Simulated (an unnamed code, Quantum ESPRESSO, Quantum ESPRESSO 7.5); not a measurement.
# honeycomb SiGe, 1 layer: capacitance across a vacuum gap

How does the Fermi level of honeycomb SiGe, 1 layer move as charge is added against a counter-electrode?

Program: Quantum ESPRESSO 7.5. Level of theory: plane-wave DFT, PBEsol, GBRV ultrasoft pseudopotentials (geometry by the unnamed code with PAW datasets; geometry under PBE). Results are calculated unless marked as measured.

**1. The structure**

The cell holds 2 atoms: 1 Ge and 1 Si. Its edges and angles: a = 3.950 Å, b = 3.950 Å, c = 16.580 Å, α = 90.0°, β = 90.0°, γ = 120.0°. It derives from SiGe. Vacuum lies along c.

This sheet is a model structure: its symmetry is held, and its stability is not tested here.

**2. Geometry from the unnamed code**

The geometry comes first, from a plane-wave PAW code, so that the later runs on this slab share one structure.

Contents of input.yaml:

```yaml
crystal:
  lattice:
    - [3.95, 0.0, 0.0]
    - [-1.975, 3.4208003449, 0.0]
    - [0.0, 0.0, 16.58]
  atoms:
    - { symbol: Ge, position: [0.6666666667, 0.3333333333, 0.482509047] }
    - { symbol: Si, position: [0.3333333333, 0.6666666667, 0.517490953] }
kpoints:
  mp_grid: { grid: [12, 12, 1] }
hamiltonian:
  xc: pbe
scf:
  occupations: { method: fermi_dirac, width: 0.05 }
  convergence: { dr2_threshold: 1.0e-08 }
efield:
  axis: 3
  dipole_correction: true
  ramp_position: 0.97
  ramp_width: 0.04
relax:
  f_tol: 0.01
  cell: { fix: [c, alpha, beta] }
output:
  write_potential: true
  write_density: true
  volumetric_format: npy
```

Started as:

```
$ dft run input.yaml --threads 4 --pin off --max-ram 8192MiB --backend cpu --events-out ev --progress --plain --runs-dir out
```

Numbers of over 12 decimals in the logs are rounded to 6 here.

Log:

```text
Warning: relax.cell: scf.convergence.dr2_threshold = 1e-8 eV is looser than the 2e-10 eV advised for a relaxation that steers and ends on the stress (1e-10 eV for each atom of the cell: 2). What an SCF threshold leaves in a stress goes as its square root, and in the free energy as the threshold itself, and one threshold admits the most on a small cell: [figures from the program's tests cut] Set scf.convergence.dr2_threshold to 2e-10 eV or tighter. The threshold is an SCF's pass mark: one that does not reach it within its budget of iterations ends unconverged, or closes short of it on a stop that the run arms, and scf.convergence.dr2_threshold's page says what that costs each kind of run
Engine: dft, aarch64-unknown-linux-gnu
Pseudopotentials: kind: paw
Pseudopotential: Ge, paw, valence charge 14, recommended cutoff 420 eV (normal), Ge.paw
Pseudopotential: Si, paw, valence charge 4, recommended cutoff 420 eV (normal), Si.paw
Functional definition: PBE
  parameter kappa = 0.804
  parameter beta = 0.066725
  exchange = pbe_x(kappa = kappa, mu = beta*pi^2/3)
  correlation = pbe_c(beta = beta)
Crystal: 2 atoms, lattice volume = 224.032 Å³
Basis set: ecut = 420 eV, 4423 PW (Γ), exchange–correlation on 54×54×240 points (8 copies of the dense FFT grid, shifted against one another)
Bands: 13, of which v1, the nominal top of the filled ones, is band 9 counted from 1 (8 counted from 0)
Symmetry: 6 space group operations
Space group: P3m1 (ITA 156), of the structure as read, at distance tolerance 6.1e-5 Å
k-points: 19 of 144 (time reversal used)
Non-local potential: Ge, projectors of the file, l = 0: 2, l = 1: 2, l = 2: 3, l = 3: 1
Non-local potential: Si, projectors of the file, l = 0: 2, l = 1: 2, l = 2: 2
PAW form: soft (Blöchl's): semilocal exchange-correlation on the pseudo side does not see the compensation charge
PAW one-centre angular grid: Ge, 590 points (default); XC on 64 Gauss nodes
PAW one-centre angular grid: Si, 110 points (default); XC on 64 Gauss nodes
Initial density: superposition of atomic densities (neutral atoms: chi_scale 0, normalization atom), corrected by the library's trained network
Initial wavefunctions: pseudopotential atomic-orbital guess
Functional: x = pbe(κ = 0.804, μ = 0.219515), c = pbe(β = 0.066725)
SCF iter   1: F=—  HF=-4929.618200 eV  |F-HF|=—  |Δ(HF+E_count)|=         —  Δρ=8.87e-4  dr2=3.04e-3  ethr=1.77e-3  p=-0.016 e·Å  D=-1.33e-2 V/Å  ΔV_dip=0.22 eV  dr2_dipole=2.42e-4  V_vac-E_F(+/−)=4.68/4.46 eV  ⟨swp⟩=6.6  Hψ=1702  notcnv=0
efield: sawtooth ramp at fractional position 0.9700 (set: `efield.ramp_position`, or a place that a band, a saddle search or an elastic batch's reference lends), width 0.0400; the density the first Hamiltonian is built on has a dipole p = -0.016 e·Å; the dipole correction subtracts the counter field D = -1.33e-2 V/Å, which shifts the + side's vacuum level by +0.22 eV against the − side's; the planar-averaged density in the ramp window peaks in size at 1.0e-5 e/Å³
preconditioner: auto → LDOS  [metal: Δε(μ)=0.004 eV  Ē_g=8.456 eV  σ=0.050 eV  W_gap=0.02  n_scr=8 (ndim 8)  ℏωp=7.0 eV  f_vac=0.711  D(μ)=0.28/eV (n_scr^D=2)  β→1.0]
SCF iter   2: F=—  HF=-4929.620046 eV  |F-HF|=—  |Δ(HF+E_count)|=   1.85e-3  Δρ=5.13e-4  dr2=1.81e-3  ethr=1.69e-5  p=-0.003 e·Å  D=-2.21e-3 V/Å  ΔV_dip=0.04 eV  dr2_dipole=3.44e-4  V_vac-E_F(+/−)=4.56/4.52 eV  ⟨swp⟩=2.4  Hψ=653  notcnv=0
SCF iter   3: F=—  HF=-4929.619735 eV  |F-HF|=—  |Δ(HF+E_count)|=   3.11e-4  Δρ=2.43e-4  dr2=6.78e-4  ethr=1.01e-5  p=-0.011 e·Å  D=-8.52e-3 V/Å  ΔV_dip=0.14 eV  dr2_dipole=1.27e-4  V_vac-E_F(+/−)=4.61/4.47 eV  ⟨swp⟩=2.1  Hψ=481  notcnv=0
SCF iter   4: F=—  HF=-4929.619631 eV  |F-HF|=—  |Δ(HF+E_count)|=   1.04e-4  Δρ=6.71e-5  dr2=4.30e-5  ethr=3.76e-6  p=-0.008 e·Å  D=-6.85e-3 V/Å  ΔV_dip=0.11 eV  dr2_dipole=8.17e-6  V_vac-E_F(+/−)=4.60/4.48 eV  ⟨swp⟩=1.7  Hψ=263  notcnv=0
SCF iter   5: F=—  HF=-4929.619612 eV  |F-HF|=—  |Δ(HF+E_count)|=   1.89e-5  Δρ=1.47e-5  dr2=2.12e-6  ethr=2.39e-7  p=-0.008 e·Å  D=-6.37e-3 V/Å  ΔV_dip=0.11 eV  dr2_dipole=4.02e-7  V_vac-E_F(+/−)=4.59/4.49 eV  ⟨swp⟩=2.1  Hψ=415  notcnv=0
SCF iter   6: F=—  HF=-4929.619621 eV  |F-HF|=—  |Δ(HF+E_count)|=   8.92e-6  Δρ=3.78e-6  dr2=3.62e-8  ethr=1.18e-8  p=-0.008 e·Å  D=-6.24e-3 V/Å  ΔV_dip=0.10 eV  dr2_dipole=5.42e-10  V_vac-E_F(+/−)=4.59/4.49 eV  ⟨swp⟩=2.0  Hψ=285  notcnv=0
SCF iter   7: F=-4929.619621 eV  HF=-4929.619621 eV  |F-HF|=1.26e-8  |Δ(HF+E_count)|=   5.44e-9  Δρ=9.68e-7  dr2=2.68e-9  ethr=5.56e-11  p=-0.008 e·Å  D=-6.24e-3 V/Å  ΔV_dip=0.10 eV  dr2_dipole=5.17e-11  V_vac-E_F(+/−)=4.59/4.49 eV  ⟨swp⟩=9.2  Hψ=1518  notcnv=0
SCF 1 converged in 7 iterations: F = -4929.619621 eV  dr2 = 2.68e-9
  greatest PAW one-centre occupation: 0.998 electrons in one spin orbital (limit 2), on the Ge atom at site 0 (counted from 0), in its partial waves of l = 2
relax step   1: F+E_penalty+E_count = -4929.61962123 eV  Δ(F+E_penalty+E_count) = +0.000e0 eV  max|allowed force component| = 1.549e-2 eV/Å  Δτ_max = 0.0000 Å  P = -0.078 GPa  Ω = 224.032 Å³  fix = [c, alpha, beta]  reactions: c -0.006 GPa  (7 SCF iters, accepted)
Crystal: 2 atoms, lattice volume = 223.370 Å³
Initial density: handed on by an earlier stage of this run
Initial wavefunctions: those handed on with the density
iter 1 solved again at ethr=2.56e-7 eV; its pass at ethr=3.10e-3 eV (dr2=4.60e-5 eV) is discarded
SCF iter   1: F=—  HF=-4929.619965 eV  |F-HF|=—  |Δ(HF+E_count)|=         —  Δρ=9.95e-5  dr2=4.90e-5  ethr=2.56e-7  p=-0.008 e·Å  D=-6.24e-3 V/Å  ΔV_dip=0.10 eV  dr2_dipole=1.51e-7  V_vac-E_F(+/−)=4.60/4.50 eV  ⟨swp⟩=2.1  Hψ=1785  notcnv=0
efield: sawtooth ramp at fractional position 0.9700 (set: `efield.ramp_position`, or a place that a band, a saddle search or an elastic batch's reference lends), width 0.0400; the density the first Hamiltonian is built on has a dipole p = -0.008 e·Å; the dipole correction subtracts the counter field D = -6.24e-3 V/Å, which shifts the + side's vacuum level by +0.10 eV against the − side's; the planar-averaged density in the ramp window peaks in size at 9.1e-6 e/Å³
preconditioner: auto → LDOS  [metal: Δε(μ)=0.005 eV  Ē_g=8.479 eV  σ=0.050 eV  W_gap=0.02  n_scr=8 (ndim 8)  ℏωp=7.0 eV  f_vac=0.704  D(μ)=0.28/eV (n_scr^D=2)  β→1.0]
SCF iter   2: F=—  HF=-4929.619940 eV  |F-HF|=—  |Δ(HF+E_count)|=   2.49e-5  Δρ=5.11e-5  dr2=1.16e-5  ethr=2.56e-7  p=-0.007 e·Å  D=-6.05e-3 V/Å  ΔV_dip=0.10 eV  dr2_dipole=2.93e-7  V_vac-E_F(+/−)=4.58/4.48 eV  ⟨swp⟩=2.0  Hψ=324  notcnv=0
[...]
Crystal: 2 atoms, lattice volume = 223.031 Å³
iter 1 solved again at ethr=4.98e-8 eV; its pass at ethr=3.10e-3 eV (dr2=8.96e-6 eV) is discarded
SCF iter   1: F=—  HF=-4929.620024 eV  |F-HF|=—  |Δ(HF+E_count)|=         —  Δρ=5.82e-5  dr2=9.93e-6  ethr=4.98e-8  p=-0.008 e·Å  D=-6.18e-3 V/Å  ΔV_dip=0.10 eV  dr2_dipole=5.06e-9  V_vac-E_F(+/−)=4.59/4.49 eV  ⟨swp⟩=2.8  Hψ=1815  notcnv=0
efield: sawtooth ramp at fractional position 0.9700 (set: `efield.ramp_position`, or a place that a band, a saddle search or an elastic batch's reference lends), width 0.0400; the density the first Hamiltonian is built on has a dipole p = -0.008 e·Å; the dipole correction subtracts the counter field D = -6.18e-3 V/Å, which shifts the + side's vacuum level by +0.10 eV against the − side's; the planar-averaged density in the ramp window peaks in size at 9.1e-6 e/Å³
preconditioner: auto → LDOS  [metal: Δε(μ)=0.005 eV  Ē_g=8.487 eV  σ=0.050 eV  W_gap=0.02  n_scr=8 (ndim 8)  ℏωp=7.0 eV  f_vac=0.704  D(μ)=0.28/eV (n_scr^D=2)  β→1.0]
SCF iter   2: F=—  HF=-4929.620014 eV  |F-HF|=—  |Δ(HF+E_count)|=   1.03e-5  Δρ=2.44e-5  dr2=2.22e-6  ethr=4.98e-8  p=-0.008 e·Å  D=-6.14e-3 V/Å  ΔV_dip=0.10 eV  dr2_dipole=1.74e-9  V_vac-E_F(+/−)=4.59/4.48 eV  ⟨swp⟩=3.0  Hψ=438  notcnv=0
SCF iter   3: F=—  HF=-4929.620013 eV  |F-HF|=—  |Δ(HF+E_count)|=   6.46e-7  Δρ=3.55e-6  dr2=6.78e-8  ethr=1.23e-8  p=-0.008 e·Å  D=-6.14e-3 V/Å  ΔV_dip=0.10 eV  dr2_dipole=7.98e-9  V_vac-E_F(+/−)=4.59/4.48 eV  ⟨swp⟩=2.0  Hψ=324  notcnv=0
SCF iter   4: F=—  HF=-4929.620013 eV  |F-HF|=—  |Δ(HF+E_count)|=  7.83e-10  Δρ=1.70e-6  dr2=3.26e-8  ethr=5.56e-11  p=-0.008 e·Å  D=-6.17e-3 V/Å  ΔV_dip=0.10 eV  dr2_dipole=6.01e-9  V_vac-E_F(+/−)=4.59/4.48 eV  ⟨swp⟩=9.4  Hψ=1478  notcnv=0
SCF iter   5: F=-4929.620013 eV  HF=-4929.620013 eV  |F-HF|=3.89e-10  |Δ(HF+E_count)|=  4.32e-10  Δρ=3.97e-7  dr2=1.21e-9  ethr=5.56e-11  p=-0.008 e·Å  D=-6.16e-3 V/Å  ΔV_dip=0.10 eV  dr2_dipole=1.80e-10  V_vac-E_F(+/−)=4.59/4.48 eV  ⟨swp⟩=7.0  Hψ=1399  notcnv=0
SCF 3 converged in 5 iterations: F = -4929.620013 eV  dr2 = 1.21e-9
relax step   3: F+E_penalty+E_count = -4929.62001313 eV  Δ(F+E_penalty+E_count) = -7.320e-5 eV  max|allowed force component| = 2.807e-3 eV/Å  Δτ_max = 0.0011 Å  P = -0.001 GPa  Ω = 223.031 Å³  energy of the carried Pulay correction = +2.873e-5 eV  fix = [c, alpha, beta]  reactions: c -0.001 GPa  (5 SCF iters, accepted)
Initial wavefunctions: pseudopotential atomic-orbital guess (no wavefunctions were taken with the density)
iter 1 solved again at ethr=6.06e-7 eV; its pass at ethr=3.10e-3 eV (dr2=1.09e-4 eV) is discarded
SCF iter   1: F=—  HF=-4929.619989 eV  |F-HF|=—  |Δ(HF+E_count)|=         —  Δρ=1.49e-6  dr2=1.68e-9  ethr=6.06e-7  p=-0.008 e·Å  D=-6.16e-3 V/Å  ΔV_dip=0.10 eV  dr2_dipole=1.08e-10  V_vac-E_F(+/−)=4.59/4.48 eV  ⟨swp⟩=3.5  Hψ=2447  notcnv=0
efield: sawtooth ramp at fractional position 0.9700 (set: `efield.ramp_position`, or a place that a band, a saddle search or an elastic batch's reference lends), width 0.0400; the density the first Hamiltonian is built on has a dipole p = -0.008 e·Å; the dipole correction subtracts the counter field D = -6.16e-3 V/Å, which shifts the + side's vacuum level by +0.10 eV against the − side's; the planar-averaged density in the ramp window peaks in size at 9.1e-6 e/Å³
eigensolver tolerance schedule: the retry pair's looser diagonalisation over-reported the residual by 64740.58 of it (diagonalisation noise at an unbounded share of the residual, at the tolerance the schedule requests for it); recorded, not acted on — ethr = c·dr2/N_el stays at c = 1.0e-1
preconditioner: auto → LDOS  [metal: Δε(μ)=0.005 eV  Ē_g=8.486 eV  σ=0.050 eV  W_gap=0.02  n_scr=8 (ndim 8)  ℏωp=7.0 eV  f_vac=0.704  D(μ)=0.28/eV (n_scr^D=2)  β→1.0]
SCF iter   2: F=—  HF=-4929.619986 eV  |F-HF|=—  |Δ(HF+E_count)|=   2.85e-6  Δρ=7.70e-7  dr2=1.59e-9  ethr=9.35e-12  p=-0.008 e·Å  D=-6.15e-3 V/Å  ΔV_dip=0.10 eV  dr2_dipole=1.24e-10  V_vac-E_F(+/−)=4.59/4.48 eV  ⟨swp⟩=13.6  Hψ=2090  notcnv=0
SCF iter   3: F=-4929.619986 eV  HF=-4929.619986 eV  |F-HF|=2.56e-10  |Δ(HF+E_count)|=  2.04e-10  Δρ=3.24e-7  dr2=4.15e-10  ethr=8.82e-12  p=-0.008 e·Å  D=-6.16e-3 V/Å  ΔV_dip=0.10 eV  dr2_dipole=3.81e-11  V_vac-E_F(+/−)=4.59/4.48 eV  ⟨swp⟩=6.0  Hψ=1425  notcnv=0
SCF 4 converged in 3 iterations: F = -4929.619986 eV  dr2 = 4.15e-10
relax step   4: F+E_penalty+E_count = -4929.61998576 eV  Δ(F+E_penalty+E_count) = +2.737e-5 eV  max|allowed force component| = 2.802e-3 eV/Å  Δτ_max = 0.0000 Å  P = -0.001 GPa  Ω = 223.031 Å³  fix = [c, alpha, beta]  reactions: c -0.001 GPa  stress off target by 8.05e-4 GPa on what of the cell is left free  SCF on the basis re-selected at this cell (its energy is not comparable with the rows above)  (3 SCF iters)
basis re-selected at this cell: Δ(F+E_penalty+E_count) = +2.737e-5 eV, ΔP = -0.000 GPa vs the last step (what re-selecting the basis moved, of the pressure what is left beyond the Pulay correction that the steps carried, after the strain that the cell walked since its last selection, with what the two solves' SCF thresholds leave and, on support functions, any second-order correction that the steps lacked; it is no m [...]
SCF converged after 3 iterations
Free energy (F): -4929.619986 eV
Harris-Foulkes:  -4929.619986 eV  (|F-HF|=2.56e-10)
Internal energy: -4929.618055 eV  (E = F + TS)
E sigma→0 (E₀):  -4929.619020 eV
Entropy (-TS):   -0.001931 eV (-0.965 meV/atom)
Fermi energy:    -2.239825 eV
Dipole field:    D = -0.006149 V/Å  (p = -0.007579 e·Å, saw-weighted, corrected)
Work function:   Φ+ = 4.5867 eV   Φ− = 4.4848 eV
Levels:          The Fermi level and band energies are counted from a zero that moves with the ramp; work functions are not
--- Per-component energies (eV) ---
  E_band       = -323.458721
  E_kinetic    = 148.764933
  E_local      = -7273.307726  (includes V_loc(G=0)·N_el)
  E_nonlocal   = 443.995146
  E_hartree    = 3389.913654
  E_xc         = -128.975039
  E_vxc        = -108.798472  (∫ρ·V_xc dr)
  E_paw        = -2531.674482  (= ΣΔE_a)
  E_vpaw       = -313.941564  (= ΣTr[D̂ρ^β])
  E_aug_tail   = 0.000334  (compensation charges beyond the density's cutoff)
  E_efield     = 0.000023  (sawtooth field / dipole correction)
  E_vefield    = 0.000577  (∫n·V_field dr)
  E_ewald      = 1021.665101
  E_smearing   = -0.001931  (= −TS)
  E_closure    = 0.000000  (closes the sum)
  Σ components = -4929.619986   (vs F -4929.619986, Δ=0.00e0)
--- Forces (eV/Å), atoms counted from 1 ---
  atom   1  Ge    -0.00000000    -0.00000000     0.00279600
  atom   2  Si     0.00000000     0.00000000    -0.00280721
  max |Σ_I F_I| component: 1.12e-5 eV/Å
--- Stress (GPa, compression-positive) ---
       -0.000805       0.000000      -0.000000
        0.000000      -0.000805       0.000000
       -0.000000       0.000000      -0.001164
  P = ⅓ Tr σ = -0.0009 GPa (-0.009 kbar)
--- Band table (eV; the first three rows and the last of 19) ---
  k-point 0: bands = [... 5 lower, -13.4964, -5.4950, -3.0835, -3.0835, -1.1189, 0.1947, 1.2274, 1.2274]
  k-point 1: bands = [... 5 lower, -13.4182, -5.4836, -3.8258, -3.2383, -0.4678, 0.2426, 1.2082, 1.5268]
  k-point 2: bands = [... 5 lower, -13.1854, -5.7816, -4.6350, -3.5934, -0.1403, 0.3208, 1.8263, 2.3020]
  k-point 18: bands = [... 5 lower, -10.7438, -9.8445, -6.3740, -2.2422, -2.2374, 1.9937, 3.7953, 4.2508]
--- Relaxed structure (3 steps of the walk, 3 accepted, 1 SCFs on fresh bases) ---
  F+E_penalty+E_count = -4929.61998576 eV   max|allowed force component| = 2.802e-3 eV/Å   (the final SCF, on the basis selected at the relaxed cell)
  cell:  # Å, volume = 223.0309 Å³
    - [3.941167, 0.0, 0]
    - [-1.970584, 3.413151, 0]
    - [0, 0, 16.58]
  atoms:
    - { symbol: Ge, position: [0.666667, 0.333333, 0.482521] }
    - { symbol: Si, position: [0.333333, 0.666667, 0.517479] }
```

The job ended after 5.3 s (4 threads of Arm Neoverse V2, shared host; peak memory 0.46 GiB).

Step by step:

```
step  energy less that of the first step (eV)  largest force component (eV/Å)  pressure (GPa)  volume (Å³)
   1                                   0.0000                          0.0155           -0.08       224.03
   2                                  -0.0003                          0.0129           -0.03       223.37
   3                                  -0.0004                          0.0028            0.00       223.03
  4*                                  -0.0004                          0.0028            0.00       223.03
```

Relaxation steps marked * repeat the geometry before them on a plane-wave basis chosen anew for their cell, so energy and pressure can jump there.

| cell as run | before | after | change |
| --- | --- | --- | --- |
| a (Å) | 3.950 | 3.941 | -0.2 % |
| b (Å) | 3.950 | 3.941 | -0.2 % |

Final coordinates:

```xyz
2
Lattice="3.9412 0.0000 0.0000 -1.9706 3.4132 0.0000 0.0000 0.0000 16.5800" Properties=species:S:1:pos:R:3
Ge    1.9706    1.1377    8.0002
Si    0.0000    2.2754    8.5798
```

This step gave:

| Property | Result |
| --- | --- |
| free energy | -4929.6200 eV |
| energy at zero smearing | -4929.6190 eV |
| smearing term TS | 0.001931 eV |
| Fermi energy | -2.240 eV |
| gap by band count | 0.004860 eV |
| symmetry operations | 6 |
| work function of the upper face | 4.587 eV |
| work function of the lower face | 4.485 eV |
| dipole along the normal | -0.007579 e·Å |

[end of part 1 of 4]

[Logs are printed without paths, hosts, clocks, repeated set-up lines and the standing remarks that a program may print on its own settings, such as how far it seeks lower states.]

[Hosts, paths, dates, database ids (printed as entryN), source tags and the programs' standing remarks are cut or masked in the printed files.]

[Maps of the electrostatic potential energy from the unnamed code leave out the sawtooth potential of an applied field or a dipole correction, so their vacuum need not be flat; planar profiles and work functions include it.]
